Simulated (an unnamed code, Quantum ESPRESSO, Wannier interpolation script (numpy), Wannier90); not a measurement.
# Berry curvature and Hall response of free-standing square Ti monolayer, spacing 2.904 A, part 2 of 3

Wanted: a Wannier model of free-standing square Ti monolayer, spacing 2.904 A with spin–orbit coupling, checked against the run, and its Hall response.

Quantum ESPRESSO and Wannier90; PBEsol, plane waves, spinors with spin–orbit coupling; Wannier interpolation.

So far. Step 2 (SCF on spinors): The run ends ferromagnetic, in the typed pattern.

## 7. Check of the interpolation

Level of this step: PBEsol plane-wave DFT on spinors with spin-orbit coupling, PseudoDojo norm-conserving fully relativistic potentials; Wannier interpolation (Wannier90).

Before any sum the model is held against the path.

Contents of w.win:

```
(the same file with)
geninterp = true
```

The run is started by

```bash
$ OMP_NUM_THREADS=1 postw90.x w > geninterp.out
```

The log of the run:

```text
[excerpt: banners, tables of k-points and intermediate centres left out]
                                    SYSTEM
                                    ------
                              Lattice Vectors (Ang)
                    a_1     2.904000   0.000000   0.000000
                    a_2     0.000000   2.904000   0.000000
                    a_3     0.000000   0.000000  14.000000
                   Unit Cell Volume:     118.06502  (Ang^3)
                        Reciprocal-Space Vectors (Ang^-1)
                    b_1     2.163631   0.000000   0.000000
                    b_2     0.000000   2.163631   0.000000
                    b_3     0.000000   0.000000   0.448799
 *----------------------------------------------------------------------------*
 |   Site       Fractional Coordinate          Cartesian Coordinate (Ang)     |
 +----------------------------------------------------------------------------+
 | ti   1   0.00000   0.00000   0.50000   |    0.00000   0.00000   7.00000    |
 *----------------------------------------------------------------------------*
 *-------------------------------- POSTW90 -----------------------------------*
 |  Number of Wannier Functions               :                18             |
 |  Number of electrons per state             :                 1             |
 |  Scissor shift applied to conduction bands :             0.000             |
 |  Number of valence bands                   :       not defined             |
 |  Fermi energy (eV)                         :             0.000             |
 |  Output verbosity (1=low, 5=high)          :                 1             |
 |  Timing Level (1=low, 5=high)              :                 1             |
 |  Optimisation (0=memory, 3=speed)          :                 3             |
[... cut ...]
 *----------------------------------------------------------------------------*
 *----------------------------------------------------------------------------*
 *------------------------Generic Band Interpolation--------------------------*
 |  Compute Properties at given k-points      :                 T             |
 |  Calculate band gradients                  :                 F             |
 |  Write data into a single file             :                 T             |
 *----------------------------------------------------------------------------*
 *---------------------------------- K-MESH ----------------------------------*
 +----------------------------------------------------------------------------+
 |                    Distance to Nearest-Neighbour Shells                    |
 |                    ------------------------------------                    |
 |          Shell             Distance (Ang^-1)          Multiplicity         |
 |          -----             -----------------          ------------         |
 +----------------------------------------------------------------------------+
 | The b-vectors are chosen automatically                                     |
 | The following shells are used:                       1,  2                 |
 +----------------------------------------------------------------------------+
 |                        Shell   # Nearest-Neighbours                        |
 |                        -----   --------------------                        |
 |                          1               4                                 |
 |                          2               2                                 |
 +----------------------------------------------------------------------------+
 | Completeness relation is fully satisfied [Eq. (B1), PRB 56, 12847 (1997)]  |
 +----------------------------------------------------------------------------+
 |                  b_k Vectors (Ang^-1) and Weights (Ang^2)                  |
 |                  ----------------------------------------                  |
 |            No.         b_k(x)      b_k(y)      b_k(z)        w_b           |
 |            ---        --------------------------------     --------        |
 +----------------------------------------------------------------------------+
 |                           b_k Directions (Ang^-1)                          |
 |                           -----------------------                          |
 |            No.           x           y           z                         |
 |            ---        --------------------------------                     |
 +----------------------------------------------------------------------------+
 Reading restart information from file w.chk :
 written on   at 20:27:53 ... done
 *---------------------------------------------------------------------------*
 |                      Generic Band Interpolation routines                  |
 *---------------------------------------------------------------------------*
 |                                All done.                                  |
 *---------------------------------------------------------------------------*
 All done: postw90 exiting
```

Wannier model against the run's bands. Electronic bands along the path, in eV, zero at the Fermi level; # counts the bands kept:

| point | #1 | #2 | #3 | #4 | #5 | #6 | #7 | #8 |
| --- | --- | --- | --- | --- | --- | --- | --- | --- |
| Γ | -4.22 | -3.10 | -1.55 | -0.70 | -0.17 | 0.16 | 0.65 | 1.03 |
| halfway | -3.02 | -1.90 | -0.96 | -0.78 | -0.19 | 0.65 | 0.83 | 1.18 |
| X | -1.61 | -1.24 | -0.07 | 0.20 | 0.26 | 0.49 | 1.07 | 1.27 |
| halfway | -1.03 | -0.90 | -0.17 | -0.02 | 0.20 | 0.55 | 0.68 | 1.53 |
| M | -1.75 | -0.96 | -0.55 | -0.53 | 0.84 | 1.14 | 1.15 | 2.31 |
| halfway | -1.98 | -0.96 | -0.64 | -0.22 | 0.13 | 0.23 | 0.97 | 1.03 |
| Γ | -4.22 | -3.10 | -1.55 | -0.70 | -0.17 | 0.16 | 0.65 | 1.03 |

The same for DFT:

| point | #1 | #2 | #3 | #4 | #5 | #6 | #7 | #8 |
| --- | --- | --- | --- | --- | --- | --- | --- | --- |
| Γ | -4.22 | -3.10 | -1.55 | -0.70 | -0.17 | 0.16 | 0.65 | 1.03 |
| X | -1.60 | -1.28 | -0.06 | 0.26 | 0.32 | 0.43 | 1.07 | 1.27 |
| M | -1.79 | -0.98 | -0.53 | -0.52 | 0.85 | 1.16 | 1.17 | 2.32 |
| Γ | -4.22 | -3.10 | -1.55 | -0.70 | -0.17 | 0.16 | 0.65 | 1.03 |

This step gave:

| Item | Value |
| --- | --- |
| miss along the path near the Fermi energy, r.m.s. | 0.0309 eV |
| miss along the path near the Fermi energy, largest | 0.1893 eV |

## 8. Hall conductivity by postw90

postw90 sums the same curvature point by point at zero temperature, here on a coarse mesh as a check of size and sign.

Contents of w.win:

```
(the same file with)
berry = true
berry_task = ahc
berry_kmesh = 55 55 1
berry_curv_adpt_kmesh = 5
berry_curv_adpt_kmesh_thresh = 100
fermi_energy_min = -2.2958
fermi_energy_max = -0.2958
fermi_energy_step = 0.1
```

The run is started by

```bash
$ OMP_NUM_THREADS=1 mpirun -n 2 postw90.x w > ahc.out
```

The log of the run:

```text
[excerpt: banners, tables of k-points and intermediate centres left out]
                                    SYSTEM
                                    ------
                              Lattice Vectors (Ang)
                    a_1     2.904000   0.000000   0.000000
                    a_2     0.000000   2.904000   0.000000
                    a_3     0.000000   0.000000  14.000000
                   Unit Cell Volume:     118.06502  (Ang^3)
                        Reciprocal-Space Vectors (Ang^-1)
                    b_1     2.163631   0.000000   0.000000
                    b_2     0.000000   2.163631   0.000000
                    b_3     0.000000   0.000000   0.448799
 *----------------------------------------------------------------------------*
 |   Site       Fractional Coordinate          Cartesian Coordinate (Ang)     |
 +----------------------------------------------------------------------------+
 | ti   1   0.00000   0.00000   0.50000   |    0.00000   0.00000   7.00000    |
 *----------------------------------------------------------------------------*
 *-------------------------------- POSTW90 -----------------------------------*
 |  Number of Wannier Functions               :                18             |
 |  Number of electrons per state             :                 1             |
 |  Scissor shift applied to conduction bands :             0.000             |
 |  Number of valence bands                   :       not defined             |
 |  Fermi energy     :      21 steps from   -2.296 to   -0.296 eV             |
 |  Output verbosity (1=low, 5=high)          :                 1             |
 |  Timing Level (1=low, 5=high)              :                 1             |
 |  Optimisation (0=memory, 3=speed)          :                 3             |
[... cut ...]
 ==========     0.0000    -0.0000     9.2718
 Fermi energy (ev):   -1.2958
  Points triggering refinement:    0( 0.00%)
 AHC (S/cm)       x          y          z
 ==========    -0.0000     0.0000     7.5597
 Fermi energy (ev):   -1.1958
  Points triggering refinement:    0( 0.00%)
 AHC (S/cm)       x          y          z
 ==========    -0.0000     0.0000     6.2641
 Fermi energy (ev):   -1.0958
  Points triggering refinement:    0( 0.00%)
 AHC (S/cm)       x          y          z
 ==========     0.0000     0.0000    14.6876
 Fermi energy (ev):   -0.9958
  Points triggering refinement:    0( 0.00%)
 AHC (S/cm)       x          y          z
 ==========    -0.0000     0.0000     9.1184
 Fermi energy (ev):   -0.8958
  Points triggering refinement:    8( 0.26%)
 AHC (S/cm)       x          y          z
 ==========    -0.0000    -0.0000   -41.2073
 Fermi energy (ev):   -0.7958
  Points triggering refinement:    0( 0.00%)
 AHC (S/cm)       x          y          z
 ==========    -0.0000     0.0000   -28.3886
 Fermi energy (ev):   -0.6958
  Points triggering refinement:    8( 0.26%)
 AHC (S/cm)       x          y          z
 ==========     0.0000     0.0000   -46.2602
 Fermi energy (ev):   -0.5958
  Points triggering refinement:    0( 0.00%)
 AHC (S/cm)       x          y          z
 ==========     0.0000    -0.0000    23.8170
 Fermi energy (ev):   -0.4958
  Points triggering refinement:    0( 0.00%)
 AHC (S/cm)       x          y          z
 ==========    -0.0000    -0.0000     5.1186
 Fermi energy (ev):   -0.3958
  Points triggering refinement:    0( 0.00%)
 AHC (S/cm)       x          y          z
 ==========     0.0000     0.0000   -39.5904
 Fermi energy (ev):   -0.2958
  Points triggering refinement:    0( 0.00%)
 AHC (S/cm)       x          y          z
 ==========     0.0000     0.0000   -89.2291
 All done: postw90 exiting
```

T = 0 K, mesh [55, 55, 1]. The anomalous Hall conductivity, xy by shift of the Fermi energy, zero at the Fermi energy typed for the model:

| shift of the Fermi energy (eV) | anomalous Hall conductivity, xy (e²/h) |
| --- | --- |
| -1.000 | -0.063 |
| -0.900 | 0.03 |
| -0.800 | 0.051 |
| -0.700 | 0.215 |
| -0.600 | 0.206 |
| -0.500 | 0.315 |
| -0.400 | 0.1 |
| -0.300 | 0.06 |
| -0.200 | 0.045 |
| -0.100 | 0.034 |
| 0.000 | 0.027 |
| 0.100 | 0.023 |
| 0.200 | 0.053 |
| 0.300 | 0.033 |
| 0.400 | -0.149 |
| 0.500 | -0.103 |
| 0.600 | -0.167 |
| 0.700 | 0.086 |
| 0.800 | 0.018 |
| 0.900 | -0.143 |
| 1.000 | -0.322 |

The scan is centred on the Fermi energy typed for the model. At zero temperature and on this coarse mesh it is a rough check: at zero shift it gives 0.027 against 0.031 from the script's dense sum, whose Fermi energy is moved by -49 meV.

(Continued in part 3 of 3.)

[Logs and program files are shortened in this print: banners, set-up blocks, solver, clock and traceback lines can be left out without a mark of their own.]

[Logs are printed without paths, hosts, clocks, repeated set-up lines and the standing remarks that a program may print on its own settings, such as how far it seeks lower states.]

[Hosts, paths, dates, database ids (printed as entryN), source tags and the programs' standing remarks are cut or masked in the printed files.]

[Where a cell is said to come from a database of computed structures, the database is the Materials Project.]

[Lattice constants of own cells that a recipe calls measured were typed without a cited source.]

[This study's Quantum ESPRESSO runs used version 7.5.]
